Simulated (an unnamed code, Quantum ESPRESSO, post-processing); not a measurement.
# Sc2CCl2 MXene, 1 layer in an electric field, part 5 of 7

Aim: how Sc2CCl2 MXene, 1 layer screens a field along its normal, and what the field does to its bands.

Quantum ESPRESSO 7.5; plane-wave DFT, PBE, GBRV ultrasoft pseudopotentials; geometry and cross-check by the unnamed code with PAW datasets.

So far. Step 11 (Ground state: field 0.4 V/Å): The dipole goes from -0.0000 to 0.1558 e Å, 0.3894 e Å per V/Å. Step 12 (Potential by pp.x): The slope in the vacuum is 0.400 eV/Å for an applied 0.40 V/Å, as it should be.

## (13) Bands along a path: field 0.4 V/Å

Contents of f3.bands.in:

```
&control
  prefix = 'f3.bands'
  outdir = './out'
  pseudo_dir = './pseudo'
  calculation = 'bands'
  tefield = .true.
  dipfield = .true.
/
&system
  ibrav = 0
  nat = 5
  ntyp = 3
  ecutwfc = 40
  ecutrho = 200
  occupations = 'smearing'
  smearing = 'fd'
  degauss = 0.004
  edir = 3
  emaxpos = 0.97
  eopreg = 0.04
  eamp = 0.00777876
  nbnd = 26
/
&electrons
  conv_thr = 1e-07
  mixing_beta = 0.4
  electron_maxstep = 120
  mixing_mode = 'local-TF'
/
ATOMIC_SPECIES
  Cl  35.4500  cl_pbe_v1.4.uspp.F.UPF
  Sc  44.9559  sc_pbe_v1.uspp.F.UPF
  C   12.0110  c_pbe_v1.2.uspp.F.UPF
CELL_PARAMETERS angstrom
  3.44543660479831 0.00000000000000 0.00000000000000
  -1.72271830239915 2.98383562688414 -0.00000000000000
  0.00000000000000 -0.00000000000000 23.02912625740000
ATOMIC_POSITIONS crystal
  Cl  0.333333333333 0.666666666667 0.374023181471
  Sc  0.666666666667 0.333333333333 0.446591237779
  C   -0.000000000000 0.000000000000 0.499999845465
  Sc  0.333333333333 0.666666666667 0.553408711050
  Cl  0.666666666667 0.333333333333 0.625977024234
K_POINTS crystal_b
4
  0.0000000000 0.0000000000 0.0000000000 14
  0.5000000000 0.0000000000 0.0000000000 14
  0.3333333333 0.3333333333 0.0000000000 14
  0.0000000000 0.0000000000 0.0000000000 1
```

Command:

```sh
> cp -r out/f3.save out/f3.bands.save
> cp out/f3.xml out/f3.bands.xml
> OMP_NUM_THREADS=1 mpirun -n 4 pw.x -nk 4 -in f3.bands.in > f3.bands.out
```

Numbers of over 12 decimals in the logs are rounded to 6 here.

Output:

```text
[banner, memory and clock lines left out]
Program PWSCF v.7.5 starts
[citation notice left out]

[...]
bravais-lattice index     =            0
     lattice parameter (alat)  =       6.5109  a.u.
     unit-cell volume          =    1597.6926 (a.u.)^3
     number of atoms/cell      =            5
     number of atomic types    =            3
     number of electrons       =        40.00
     number of Kohn-Sham states=           26
     kinetic-energy cutoff     =      40.0000  Ry
     charge density cutoff     =     200.0000  Ry
     Exchange-correlation= SLA  PW   PBE  PBE
                           (   1   4   3   4   0   0   0)

[...]
PseudoPot. # 1 for Cl read from file:
     ./pseudo/cl_pbe_v1.4.uspp.F.UPF
     Pseudo is Ultrasoft + core correction, Zval =  7.0
     Generated by new atomic code, or converted to UPF format
     Using radial grid of  909 points,  6 beta functions with:
                l(1) =   0
                l(2) =   0
                l(3) =   1
                l(4) =   1
                l(5) =   2
                l(6) =   2
     Q(r) pseudized with  8 coefficients,  rinner =    1.300   1.300   1.300
                                                       1.300   1.300

     PseudoPot. # 2 for Sc read from file:
     ./pseudo/sc_pbe_v1.uspp.F.UPF
     Pseudo is Ultrasoft + core correction, Zval = 11.0
     Generated by new atomic code, or converted to UPF format
     Using radial grid of  849 points,  6 beta functions with:
                l(1) =   0
                l(2) =   0
                l(3) =   1
                l(4) =   1
                l(5) =   2
                l(6) =   2
     Q(r) pseudized with  6 coefficients,  rinner =    1.200   1.200   1.200
                                                       1.200   1.200

     PseudoPot. # 3 for C  read from file:
     ./pseudo/c_pbe_v1.2.uspp.F.UPF
     Pseudo is Ultrasoft + core correction, Zval =  4.0
     Generated by new atomic code, or converted to UPF format
     Using radial grid of  721 points,  4 beta functions with:
                l(1) =   0
                l(2) =   0
                l(3) =   1
                l(4) =   1
     Q(r) pseudized with  8 coefficients,  rinner =    1.100   1.100   1.100

     atomic species   valence    mass     pseudopotential
     Cl                7.00    35.45000     Cl( 1.00)
     Sc               11.00    44.95590     Sc( 1.00)
     C                 4.00    12.01100     C ( 1.00)

     No symmetry found

[...]
number of k points=    43  Fermi-Dirac smearing, width (Ry)=  0.0040
[...]
Dense  grid:    76353 G-vectors     FFT dimensions: (  30,  30, 200)

     Smooth grid:    54481 G-vectors     FFT dimensions: (  27,  27, 180)

     Check: negative core charge=   -0.000002

     The potential is recalculated from file :
     ./out/f3.bands.save/charge-density

     negative rho (up, down):  2.995E-02 0.000E+00

     Adding external electric field

     Computed dipole along edir(3) :
        Dipole                0.2943 Ry au,          0.7481 Debye
        Dipole field          0.0023 Ry au,

        E field amplitude [Ha a.u.]:  7.7788E-03
        Potential amp.        0.4565 Ry
        Total length         41.7780 bohr

     Starting wfcs are   38 randomized atomic wfcs

     Band Structure Calculation
     Davidson diagonalization with overlap

     ethr =  2.50E-10,  avg # of iterations = 61.1

     End of band structure calculation

          k = 0.0000 0.0000 0.0000 (  6891 PWs)   bands (ev):

   -49.2582 -49.1919 -28.0448 -27.7889 -27.7889 -27.7789 -27.7248 -27.7248
   -16.3989 -16.1131  -9.5732  -5.3432  -4.4300  -3.3139  -3.3139  -3.0082
    -3.0082  -1.6974  -0.8150  -0.8150   1.6575   1.6575   1.9472   2.9332
     3.0188   3.0188

          k = 0.0357 0.0206 0.0000 (  6901 PWs)   bands (ev):

   -49.2578 -49.1917 -28.0438 -27.7971 -27.7898 -27.7739 -27.7272 -27.7252
   -16.3925 -16.1067  -9.5633  -5.3298  -4.4388  -3.3402  -3.3181  -3.0511
    -3.0144  -1.6877  -0.8613  -0.8264   1.6370   1.6787   1.9569   2.9470
     3.0063   3.0241

[...]
```

Numbers from this step:

```
valence top, on the run's zero       : -0.8150 eV
conduction bottom, on the run's zero : 0.08249 eV
```

Band numbers count within the set of bands kept for display. The electronic bands at the labelled points (eV, zero at the highest filled level of the SCF mesh; v1 is the highest filled band, c1 the lowest empty one):

```tsv
point	v4	v3	v2	v1	c1	c2	c3	c4
Γ	-2.19	-0.88	0.00	0.00	2.47	2.47	2.76	3.75
halfway	-2.44	-1.08	-0.76	-0.25	1.58	3.25	3.26	3.86
M	-2.69	-1.79	-0.65	-0.28	0.90	3.83	4.18	4.42
halfway	-3.18	-1.71	-0.90	-0.59	1.77	3.71	3.96	4.06
K	-3.28	-1.47	-1.47	-0.53	2.97	3.26	3.27	4.30
halfway	-2.66	-1.18	-0.76	-0.53	2.09	2.48	3.76	3.98
Γ	-2.19	-0.88	0.00	0.00	2.47	2.47	2.76	3.75
```

Upper empty bands that drop with the field can be states of the vacuum, held by the sawtooth; they depend on the cell's width.

Along this path the valence top lies at Γ and the conduction bottom at M.

## (14) Density by pp.x

The density shows how far the electrons spill into the vacuum.

Contents of f0.rho.in:

```
&inputpp
  prefix = 'f0'
  outdir = './out'
  filplot = 'f0.rho.dat'
  plot_num = 0
/
```

Command:

```sh
> OMP_NUM_THREADS=1 mpirun -n 4 pp.x -in f0.rho.in > f0.rho.out
```

Output:

```text
[banner, memory and clock lines left out]
Program POST-PROC v.7.5 starts

          URL

     ./out/f0.save/

     IMPORTANT: XC functional enforced from input :
     Exchange-correlation= PBE
                           (   1   4   3   4   0   0   0)
     Any further DFT definition will be discarded
     Please, verify this is what you really want

     Check: negative core charge=   -0.000002

     negative rho (up, down):  2.996E-02 0.000E+00

     Adding external electric field

     Computed dipole along edir(3) :
        Dipole               -0.0000 Ry au,         -0.0001 Debye
        Dipole field         -0.0000 Ry au,

        Potential amp.        0.0000 Ry
        Total length         41.7780 bohr

     Calling punch_plot, plot_num =   0
     Writing data to file  f0.rho.dat
     Message from routine chdens:
     namelist plot not found or invalid, exiting
```

Numbers from this step:

```
electrons by integration : 40.00 e
```

The valence density, planar mean oscillates, so the rows of the table below give means over windows of 1.5 Å about each position, cut where the curve ends. Its maxima inside the range that stand out by 2 % of the span (Å: e/Å³): 8.9: 0.482, 10.4: 0.907, 12.7: 0.907, 14.2: 0.482. Its minima: 9.4: 0.293, 11.9: 0.417, 13.6: 0.293.

Mean over planes. Table of valence density, planar mean by z; means over each step:

z (Å), valence density, planar mean (e/Å³) and a bar:
```
     5.25      0.000 
     6.75      0.013 #
     8.25      0.344 ###############
     9.75      0.580 ##########################
    11.25      0.498 ######################
    12.75      0.676 ##############################
    14.25      0.412 ##################
    15.75      0.071 ###
    17.25      0.000 
    18.75      0.000
```

Valence density in the ca plane at fractional y = 0.333, with atoms of Sc and Cl within 0.2 Å of it. It is the smooth field of the valence electrons, not physical close to the nuclei.

Ten steps, logarithmic in the rise over the least value, from '0' (0.0 e/Å³) to '9' (5.7 e/Å³), each cell a mean:
```
00000000000001223334654333222356653100000000
00000000000000112258996322223567765210000000
00000000000000011269998422123575475310000000
00000000000000011269997322123576675210000000
00000000000000122246875322222466664200000000
00000000000001233333333333332344432100000000
00000000000012344432233444443222211000000000
00000000000012344432233444443222110000000000
00000000000001344332233443332233321000000000
```
Columns run along c (16.0 Å, from fractional 0.13 to 0.82 of the cell), rows up along a (3.4 Å). Atoms in or near the plane, at fractional coordinates: Sc at (0.45, 0.67), Cl at (0.63, 0.67).

The density integrates to 40.000 electrons, as the 40 of the input ask.

## (15) Density by pp.x

Contents of f2.rho.in:

```
&inputpp
  prefix = 'f2'
  outdir = './out'
  filplot = 'f2.rho.dat'
  plot_num = 0
/
```

Command:

```sh
> OMP_NUM_THREADS=1 mpirun -n 4 pp.x -in f2.rho.in > f2.rho.out
```

## (16) Charge moved by a field of 0.2 V/Å

Numbers from this step:

| Quantity | Value |
| --- | --- |
| largest charge moved across a plane | 0.001090 e/Å² |
| dipole step | -1.370 eV |

The planar mean oscillates, so the rows of the table below give means over windows of 1 Å about each position, cut where the curve ends. Its maxima inside the range that stand out by 2 % of the span (Å: e/Å³): 7.8: 7.5e-4, 10.2: 4.0e-4, 11.7: 1.8e-5, 13.6: 3.0e-4. Its minima: 9.4: -3.1e-4, 11.3: -2.3e-5, 12.8: -3.9e-4, 15.2: -7.6e-4.

The planar mean by z; means over each step:

z (Å), planar mean (e/Å³) and a bar from the least value:
```
        3    0.00000 ###############
        4    0.00000 ###############
        5    0.00000 ###############
        6    0.00004 ################
        7    0.00032 #######################
        8    0.00057 ##############################
        9   -0.00005 ##############
       10    0.00010 ##################
       11    0.00009 #################
       12   -0.00009 #############
       13   -0.00011 ############
       14    0.00006 #################
       15   -0.00057 
       16   -0.00033 ######
       17   -0.00004 ##############
       18    0.00000 ###############
       19    0.00000 ###############
       20    0.00000 ###############
```

The running integral, electrons below z oscillates, so the rows of the table below give means over windows of 1 Å about each position, cut where the curve ends. Its maxima inside the range that stand out by 2 % of the span (Å: e/Å²): 8.9: 9.9e-4, 11.2: 0.00109, 14.0: 9.9e-4. Its minima: 9.8: 8.2e-4, 13.1: 8.2e-4.

Table of running integral, electrons below z by z; means over each step:

z (Å), running integral, electrons below z (e/Å²) and a bar:
```
        3    0.00000 
        4    0.00000 
        5    0.00000 
        6    0.00002 #
        7    0.00018 #####
        8    0.00073 ####################
        9    0.00096 ###########################
       10    0.00088 #########################
       11    0.00107 ##############################
       12    0.00106 ##############################
       13    0.00087 #########################
       14    0.00097 ###########################
       15    0.00067 ###################
       16    0.00014 ####
       17    0.00001 
       18    0.00000 
       19    0.00000
```

## (17) Polarisability from the dipole between 0 and 0.1 V/A

This step gave:

- change of slope in the vacuum: 0.10000 eV/Å
- polarisability a cell: 5.603 Å³
- sheet polarisability 4πα/A: 6.849 Å

Table of change of the potential energy, second field less first by z:

```tsv
z (Å)	change of the potential energy, second field less first (eV)
0.0	-0.404
0.5	-0.759
1.0	-0.709
1.5	-0.659
2.0	-0.609
2.5	-0.559
3.0	-0.509
3.5	-0.459
4.0	-0.409
4.5	-0.359
5.0	-0.309
5.5	-0.259
6.0	-0.209
6.5	-0.161
7.0	-0.114
7.5	-0.0747
8.0	-0.0492
8.5	-0.0376
9.0	-0.0317
9.5	-0.0247
10.0	-0.0128
10.5	-0.00391
11.0	-9.4e-4
11.5	-2.8e-5
12.0	8.4e-4
12.5	0.00353
13.0	0.0119
13.5	0.0239
14.0	0.0310
14.5	0.0366
15.0	0.0478
15.5	0.0726
16.0	0.112
16.5	0.158
17.0	0.207
17.5	0.256
18.0	0.306
18.5	0.356
19.0	0.406
19.5	0.456
20.0	0.506
20.5	0.556
21.0	0.606
21.5	0.656
22.0	0.706
22.5	0.472
```

## (18) Dipole against field

The dipole along the normal, dipole moment by applied field:

```tsv
applied field (V/Å)	dipole along the normal, dipole moment (e·Å)
0.000	-2.1e-5
0.100	0.0389
0.200	0.0778
0.400	0.156
```

## (19) The same in the unnamed code: field 0.1 V/Å

As a check, the same structure is run in the unnamed code.

Level of this step: plane-wave DFT, PBE, unnamed-code PAW (unnamed code).

Contents of input.yaml:

```yaml
crystal:
  lattice:
    - [3.4454366048, 0.0, 0.0]
    - [-1.7227183024, 2.9838356269, 0.0]
    - [0.0, 0.0, 23.0291262574]
  atoms:
    - { symbol: Cl, position: [0.3333333333, 0.6666666667, 0.3740231815] }
    - { symbol: Sc, position: [0.6666666667, 0.3333333333, 0.4465912378] }
    - { symbol: C, position: [0.0, 0.0, 0.4999998455] }
    - { symbol: Sc, position: [0.3333333333, 0.6666666667, 0.5534087111] }
    - { symbol: Cl, position: [0.6666666667, 0.3333333333, 0.6259770242] }
kpoints:
  mp_grid: { grid: [12, 12, 1] }
hamiltonian:
  xc: pbe
scf:
  occupations: { method: fermi_dirac, width: 0.054 }
  convergence: { dr2_threshold: 1.0e-09 }
efield:
  axis: 3
  dipole_correction: true
  ramp_position: 0.97
  ramp_width: 0.04
  amplitude: 0.1
output:
  write_potential: true
  write_density: true
  volumetric_format: npy
```

Command:

```sh
> dft run input.yaml --threads 4 --pin off --max-ram 8192MiB --backend cpu --events-out ev --progress --plain --runs-dir out
```

Output:

```text
[...]
Crystal: 5 atoms, lattice volume = 236.754 Å³
Basis set: ecut = 420 eV, 4589 PW (Γ)
Bands: 25, of which v1, the nominal top of the filled ones, is band 20 counted from 1 (19 counted from 0)
Symmetry: 6 space group operations
k-points: 19 of 144 (time reversal used)
[...]
SCF iter   1: F=—  HF=-6693.596462 eV  |F-HF|=—  |Δ(HF+E_count)|=         —  Δρ=6.15e-2  dr2=1.94e1  ethr=3.10e-3  p=0.044 e·Å  D=3.34e-2 V/Å  ΔV_dip=-0.77 eV  dr2_dipole=3.35e-4  V_vac-E_F(+/−)=9.20/7.86 eV  ⟨swp⟩=6.5  Hψ=2322  notcnv=0
[...]
SCF iter  14: F=-6689.361685 eV  HF=-6689.361685 eV  |F-HF|=1.36e-10  |Δ(HF+E_count)|=   4.69e-9  Δρ=4.31e-7  dr2=4.28e-10  ethr=2.50e-12  p=0.039 e·Å  D=2.98e-2 V/Å  ΔV_dip=-0.69 eV  dr2_dipole=1.91e-11  V_vac-E_F(+/−)=6.21/4.78 eV  ⟨swp⟩=8.5  Hψ=1935  notcnv=0
SCF 1 converged in 14 iterations: F = -6689.361685 eV  dr2 = 4.28e-10
[...]
SCF converged after 14 iterations
Free energy (F): -6689.361685 eV
[...]
Internal energy: -6689.361667 eV  (E = F + TS)
E sigma→0 (E₀):  -6689.361676 eV
Entropy (-TS):   -0.000017 eV (-0.003 meV/atom)
Fermi energy:    -0.409434 eV
Dipole field:    D = 0.029745 V/Å  (p = 0.038918 e·Å, saw-weighted, corrected)
Work function:   not extracted (applied field tilts the vacuum); planar V_es + V_field profile in the machine report
[...]
--- Band table (eV; the first three rows and the last of 19) ---
  k-point 0: bands = [... 16 lower, -3.1118, -1.7433, -0.8609, -0.8609, 1.6121, 1.6121, 1.9033, 2.9723, ... 1 higher]
  k-point 1: bands = [... 16 lower, -3.1503, -1.7012, -1.0883, -0.9177, 1.4900, 1.7238, 1.9663, 2.8980, ... 1 higher]
  k-point 2: bands = [... 16 lower, -3.2536, -1.6600, -1.5239, -1.0293, 1.1379, 2.0125, 2.1499, 2.8662, ... 1 higher]
  k-point 18: bands = [... 16 lower, -4.2513, -2.3328, -2.3312, -1.3887, 2.1141, 2.4009, 2.4035, 3.4407, ... 1 higher]
```

Wall time 5.3 s (4 threads); peak memory 0.51 GiB; 20 s of CPU time.

Read from the output:

| Property | Result |
| --- | --- |
| free energy | -6689.3617 eV |
| Fermi energy | -0.4094 eV |
| gap by band count | 0.8967 eV |
| dipole along the normal | 0.03892 e·Å |

At 0.1 V/Å the unnamed code's dipole is 0.0389 e Å against 0.0389 from pw.x.

## (20) Cross-check with the unnamed code: field -0.1 V/Å

input.yaml, as its differences from the input of step 19:

```diff
@@ -23,3 +23,3 @@
   ramp_width: 0.04
-  amplitude: 0.1
+  amplitude: -0.1
 output:
```

Output:

```text
[...]
Crystal: 5 atoms, lattice volume = 236.754 Å³
Basis set: ecut = 420 eV, 4589 PW (Γ)
Bands: 25, of which v1, the nominal top of the filled ones, is band 20 counted from 1 (19 counted from 0)
Symmetry: 6 space group operations
k-points: 19 of 144 (time reversal used)
[...]
k-point 0: bands = [... 16 lower, -3.1442, -1.7756, -0.8933, -0.8933, 1.5797, 1.5797, 1.8710, 2.9400, ... 1 higher]
  k-point 1: bands = [... 16 lower, -3.1826, -1.7336, -1.1206, -0.9501, 1.4576, 1.6914, 1.9340, 2.8656, ... 1 higher]
  k-point 2: bands = [... 16 lower, -3.2859, -1.6923, -1.5562, -1.0617, 1.1055, 1.9801, 2.1176, 2.8339, ... 1 higher]
  k-point 18: bands = [... 16 lower, -4.2836, -2.3652, -2.3636, -1.4211, 2.0817, 2.3685, 2.3712, 3.4084, ... 1 higher]
[key lines of the parts left out:]
SCF converged after 14 iterations
Free energy (F): -6689.361685 eV
Fermi energy:    -0.441787 eV
Dipole field:    D = -0.029745 V/Å  (p = -0.038917 e·Å, saw-weighted, corrected)
```

The job ended after 5.4 s (4 threads; peak memory 0.52 GiB).

This step gave:

| Property | Result |
| --- | --- |
| Fermi energy | -0.4418 eV |
| dipole along the normal | -0.03892 e·Å |

## (21) Dipole against field, the unnamed code

The dipole along the normal, dipole moment by applied field:

```tsv
applied field (V/Å)	dipole along the normal, dipole moment (e·Å)
-0.1000	-0.0389
0.0000	9.4e-6
0.1000	0.0389
```

(Continued in part 6 of 7.)

[Logs are printed without paths, hosts, clocks, repeated set-up lines and the standing remarks that a program may print on its own settings, such as how far it seeks lower states.]

[Hosts, paths, dates, database ids (printed as entryN), source tags and the programs' standing remarks are cut or masked in the printed files.]

[Maps of the electrostatic potential energy from the unnamed code leave out the sawtooth potential of an applied field or a dipole correction, so their vacuum need not be flat; planar profiles and work functions include it.]
